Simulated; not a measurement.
# 1T-BiTeBr bilayer (AB) in a perpendicular field, part 4 of 4

What dipole does a perpendicular field induce in the 1T-BiTeBr bilayer (AB), and does the gap follow? A positive field points along +c.

Plane-wave DFT, PBE-D3(BJ), built-in PAW (the session's first sound run).

So far, gap along the path (eV): step 3 (single point, field 0, start network, PBE D3(BJ)) 1.04; step 6 (field 0.5 V/Å, PBE D3(BJ)) 1.43; step 7 (field -0.3 V/Å, PBE D3(BJ)) 0.797; step 12 (PBE spin-orbit, other threshold) 0.165; step 14 (PBE spin-orbit, field -0.2 V/Å) 0.0961.

## (16) Varying the input

This step: plane-wave DFT, PBE-D3(BJ), built-in PAW.

An input spoilt on purpose, to show how the run answers: it repeats the earlier run at 0.1 V/Å with efield.amplitude from 0.1 to 3.0, and scf.max_iter set to 80.

input.yaml

```yaml
crystal:
  lattice:
    - [4.2730792539, 0.0, 0.0]
    - [-2.1365396269, 3.7005951863, 0.0]
    - [0.0, 0.0, 28.2766644889]
  atoms:
    - { symbol: Br, position: [0.6666666667, 0.3333333333, 0.3182836506] }
    - { symbol: Bi, position: [0.0, 0.0, 0.3831852158] }
    - { symbol: Te, position: [0.3333333333, 0.6666666667, 0.445744547] }
    - { symbol: Br, position: [0.0, 0.0, 0.5544467303] }
    - { symbol: Bi, position: [0.3333333333, 0.6666666667, 0.6191567463] }
    - { symbol: Te, position: [0.6666666667, 0.3333333333, 0.6817163494] }
kpoints:
  mp_grid: { grid: [12, 12, 1] }
  band_path:
    path: [[0, 0, 0], [0.5, 0, 0], [0.33333333, 0.33333333, 0], [0, 0, 0]]
    npoints: 16
hamiltonian:
  xc: pbe
  dispersion: d3bj
scf:
  occupations: { method: fermi_dirac, width: 0.02585 }
  convergence: { dr2_threshold: 1.0e-10 }
  max_iter: 80
efield:
  axis: 3
  dipole_correction: true
  ramp_position: 0.9675
  ramp_width: 0.0714
  amplitude: 3.0
output:
  write_potential: true
  write_density: true
  volumetric_format: npy
```

Command:

```
dft run input.yaml --threads 4 --pin off --max-ram 12288MiB --backend cpu --events-out ev --progress --plain --runs-dir out
```

Numbers of over 12 decimals in the logs are rounded to 6 here.

Log:

```text
[...]
Crystal: 6 atoms, lattice volume = 447.137 Å³
Basis set: ecut = 420 eV, 8705 PW (Γ)
Bands: 46, of which v1, the nominal top of the filled ones, is band 38 counted from 1 (37 counted from 0)
Symmetry: 6 space group operations
[...]
k-points: 19 of 144 (time reversal used)
[...]
SCF iter   1: F=—  HF=-44330.794498 eV  |F-HF|=—  |Δ(HF+E_count)|=         —  Δρ=1.59e-2  dr2=9.24e0  ethr=3.10e-3  p=3.894 e·Å  D=1.58e0 V/Å  ΔV_dip=-44.56 eV  dr2_dipole=3.78e0  V_vac-E_F(+/−)=23.74/4.13 eV  ⟨swp⟩=16.4  Hψ=5450  notcnv=0
[...]
SCF iter  22: F=-44328.974053 eV  HF=-44328.974053 eV  |F-HF|=0.00e0  |Δ(HF+E_count)|=  3.35e-10  Δρ=3.01e-8  dr2=3.59e-11  ethr=1.00e-12  p=3.278 e·Å  D=1.33e0 V/Å  ΔV_dip=-37.52 eV  dr2_dipole=2.89e-11  V_vac-E_F(+/−)=24.64/-1.24 eV  ⟨swp⟩=18.8  Hψ=4533  notcnv=0
WARN: efield: at this solve's end the planar-averaged density reaches 2.11e-3 e/Å³ inside the ramp window [0.9321, 0.1984] (bound 1e-5 e/Å³); the window's nearer edge stands 3.39 Å from this solve's nearest atom along the axis. Its free energy, forces, stress, dipole, levels and responses can be off, and this figure does not tell by how much. The cell may have no vacuum along `efield.axis`. A short vacuum, a low `basis.ecutwfc` or `basis.ecutrho_ratio` and negative occupations (`scf.occupations.method`) can put density there. See the manual's quickstart, § The vacuum guard
SCF 1 converged in 22 iterations: F = -44328.974053 eV  dr2 = 3.59e-11
[...]
SCF converged after 22 iterations
Free energy (F): -44328.974053 eV
[...]
Internal energy: -44328.968758 eV  (E = F + TS)
E sigma→0 (E₀):  -44328.971406 eV
Entropy (-TS):   -0.005294 eV (-0.882 meV/atom)
Fermi energy:    -0.031822 eV
Dipole field:    D = 1.326736 V/Å  (p = 3.278412 e·Å, saw-weighted, corrected)
Work function:   not extracted (applied field tilts the vacuum); planar V_es + V_field profile in the machine report
[...]
Vacuum region:   at the solve's end the planar-averaged density reaches 2.11e-3 e/Å³ inside the ramp window [0.9321, 0.1984] (bound 1e-5 e/Å³)
[...]
--- Band table (eV; the first three rows and the last of 19) ---
  k-point 0: bands = [... 34 lower, -1.4337, -0.2720, -0.2452, -0.2452, -0.1149, 0.3355, 1.0434, 1.0434, ... 4 higher]
  k-point 1: bands = [... 34 lower, -1.4700, -0.6505, -0.3180, -0.0876, -0.0325, 0.5787, 1.0800, 1.1559, ... 4 higher]
  k-point 2: bands = [... 34 lower, -1.6069, -1.0360, -0.4868, -0.0895, 0.0892, 0.8041, 1.4124, 1.5505, ... 4 higher]
  k-point 18: bands = [... 34 lower, -2.2802, -1.5311, -1.0717, -0.6405, 1.2983, 2.1484, 2.4072, 3.0115, ... 4 higher]
```

Elapsed: 38 s, on 4 threads of Arm Neoverse V1, shared host; peak memory 1.1 GiB; 2.5 min of CPU time.

| quantity | this run | earlier run | difference |
| --- | --- | --- | --- |
| dipole along the normal (e·Å) | 3.278 | 0.2313 | 3.0 |

The applied field differs between the two, so the dipoles differ in any case.

In so strong a field the program warns of density in the ramp of the sawtooth; these numbers are not the system's.

## (17) A changed input

An input spoilt on purpose, to show how the run answers: it repeats the earlier run at 0.1 V/Å with efield.amplitude from 0.1 to 3.0, and scf.max_iter set to 80.

input.yaml is that of step 16.

Log:

```text
[...]
Crystal: 6 atoms, lattice volume = 447.137 Å³
Basis set: ecut = 420 eV, 8705 PW (Γ)
Bands: 46, of which v1, the nominal top of the filled ones, is band 38 counted from 1 (37 counted from 0)
Symmetry: 6 space group operations
[...]
k-points: 19 of 144 (time reversal used)
[...]
SCF iter   1: F=—  HF=-44330.794498 eV  |F-HF|=—  |Δ(HF+E_count)|=         —  Δρ=1.59e-2  dr2=9.24e0  ethr=3.10e-3  p=3.894 e·Å  D=1.58e0 V/Å  ΔV_dip=-44.56 eV  dr2_dipole=3.78e0  V_vac-E_F(+/−)=23.74/4.13 eV  ⟨swp⟩=16.4  Hψ=5450  notcnv=0
[...]
SCF iter  22: F=-44328.974053 eV  HF=-44328.974053 eV  |F-HF|=0.00e0  |Δ(HF+E_count)|=  3.35e-10  Δρ=3.01e-8  dr2=3.59e-11  ethr=1.00e-12  p=3.278 e·Å  D=1.33e0 V/Å  ΔV_dip=-37.52 eV  dr2_dipole=2.89e-11  V_vac-E_F(+/−)=24.64/-1.24 eV  ⟨swp⟩=18.8  Hψ=4533  notcnv=0
[...]
SCF 1 converged in 22 iterations: F = -44328.974053 eV  dr2 = 3.59e-11
[...]
SCF converged after 22 iterations
Free energy (F): -44328.974053 eV
[...]
Internal energy: -44328.968758 eV  (E = F + TS)
E sigma→0 (E₀):  -44328.971406 eV
Entropy (-TS):   -0.005294 eV (-0.882 meV/atom)
Fermi energy:    -0.031822 eV
Dipole field:    D = 1.326736 V/Å  (p = 3.278412 e·Å, saw-weighted, corrected)
Work function:   not extracted (applied field tilts the vacuum); planar V_es + V_field profile in the machine report
[...]
--- Band table (eV; the first three rows and the last of 19) ---
  k-point 0: bands = [... 34 lower, -1.4337, -0.2720, -0.2452, -0.2452, -0.1149, 0.3355, 1.0434, 1.0434, ... 4 higher]
  k-point 1: bands = [... 34 lower, -1.4700, -0.6505, -0.3180, -0.0876, -0.0325, 0.5787, 1.0800, 1.1559, ... 4 higher]
  k-point 2: bands = [... 34 lower, -1.6069, -1.0360, -0.4868, -0.0895, 0.0892, 0.8041, 1.4124, 1.5505, ... 4 higher]
  k-point 18: bands = [... 34 lower, -2.2802, -1.5311, -1.0717, -0.6405, 1.2983, 2.1484, 2.4072, 3.0115, ... 4 higher]
```

Run time: 38 s. Hardware: 4 threads; peak memory 1.1 GiB; 2.5 min of CPU time.

| quantity | this run | earlier run | difference |
| --- | --- | --- | --- |
| dipole along the normal (e·Å) | 3.278 | 0.2313 | 3.0 |

The applied field differs between the two, so the dipoles differ in any case.

In so strong a field the program warns of density in the ramp of the sawtooth; these numbers are not the system's.

## (18) Summary of results

* gap without field: 1.04 eV
* ionisation energy, upper face: 4.96 eV
* electron affinity, upper face: 3.92 eV
* step between the vacuum levels: -1.52 eV
* equivalent conductor thickness, atoms held: 11.3 Å
* equivalent conductor thickness, atoms relaxed: 11.6 Å
* largest split over 2k that stays linear in k at 0 V/Å: 1.34 eV Å
* largest split over 2k that stays linear in k at -0.2 V/Å: 1.52 eV Å

What this shows: The induced dipole equals that of a perfect conductor 11.30 Å thick, while the outer atoms lie 10.28 Å apart; an out-of-plane ε follows only once a thickness t is chosen, by 1 − 1/ε = 11.30 Å / t. The two faces differ: the vacuum level above lies 1.52 eV lower than the one below. The gap goes from 1.04 eV to 1.43 eV at 0.5 V/Å. Letting the atoms follow the field adds 0.27 Å to the equivalent conductor thickness: the ionic part of the response. With the field reversed the gap is 0.80 eV at -0.3 V/Å. Semilocal functionals give gaps that are too small, and excitons are not included. The field series itself is without spin-orbit coupling.

[Logs are printed without paths, hosts, clocks, repeated set-up lines and the standing remarks that a program may print on its own settings, such as how far it seeks lower states.]

[Hosts, paths, dates, database ids (printed as entryN), source tags and the programs' standing remarks are cut or masked in the printed files.]

[Maps of the electrostatic potential energy from the program leave out the sawtooth potential of an applied field or a dipole correction, so their vacuum need not be flat; planar profiles and work functions include it.]
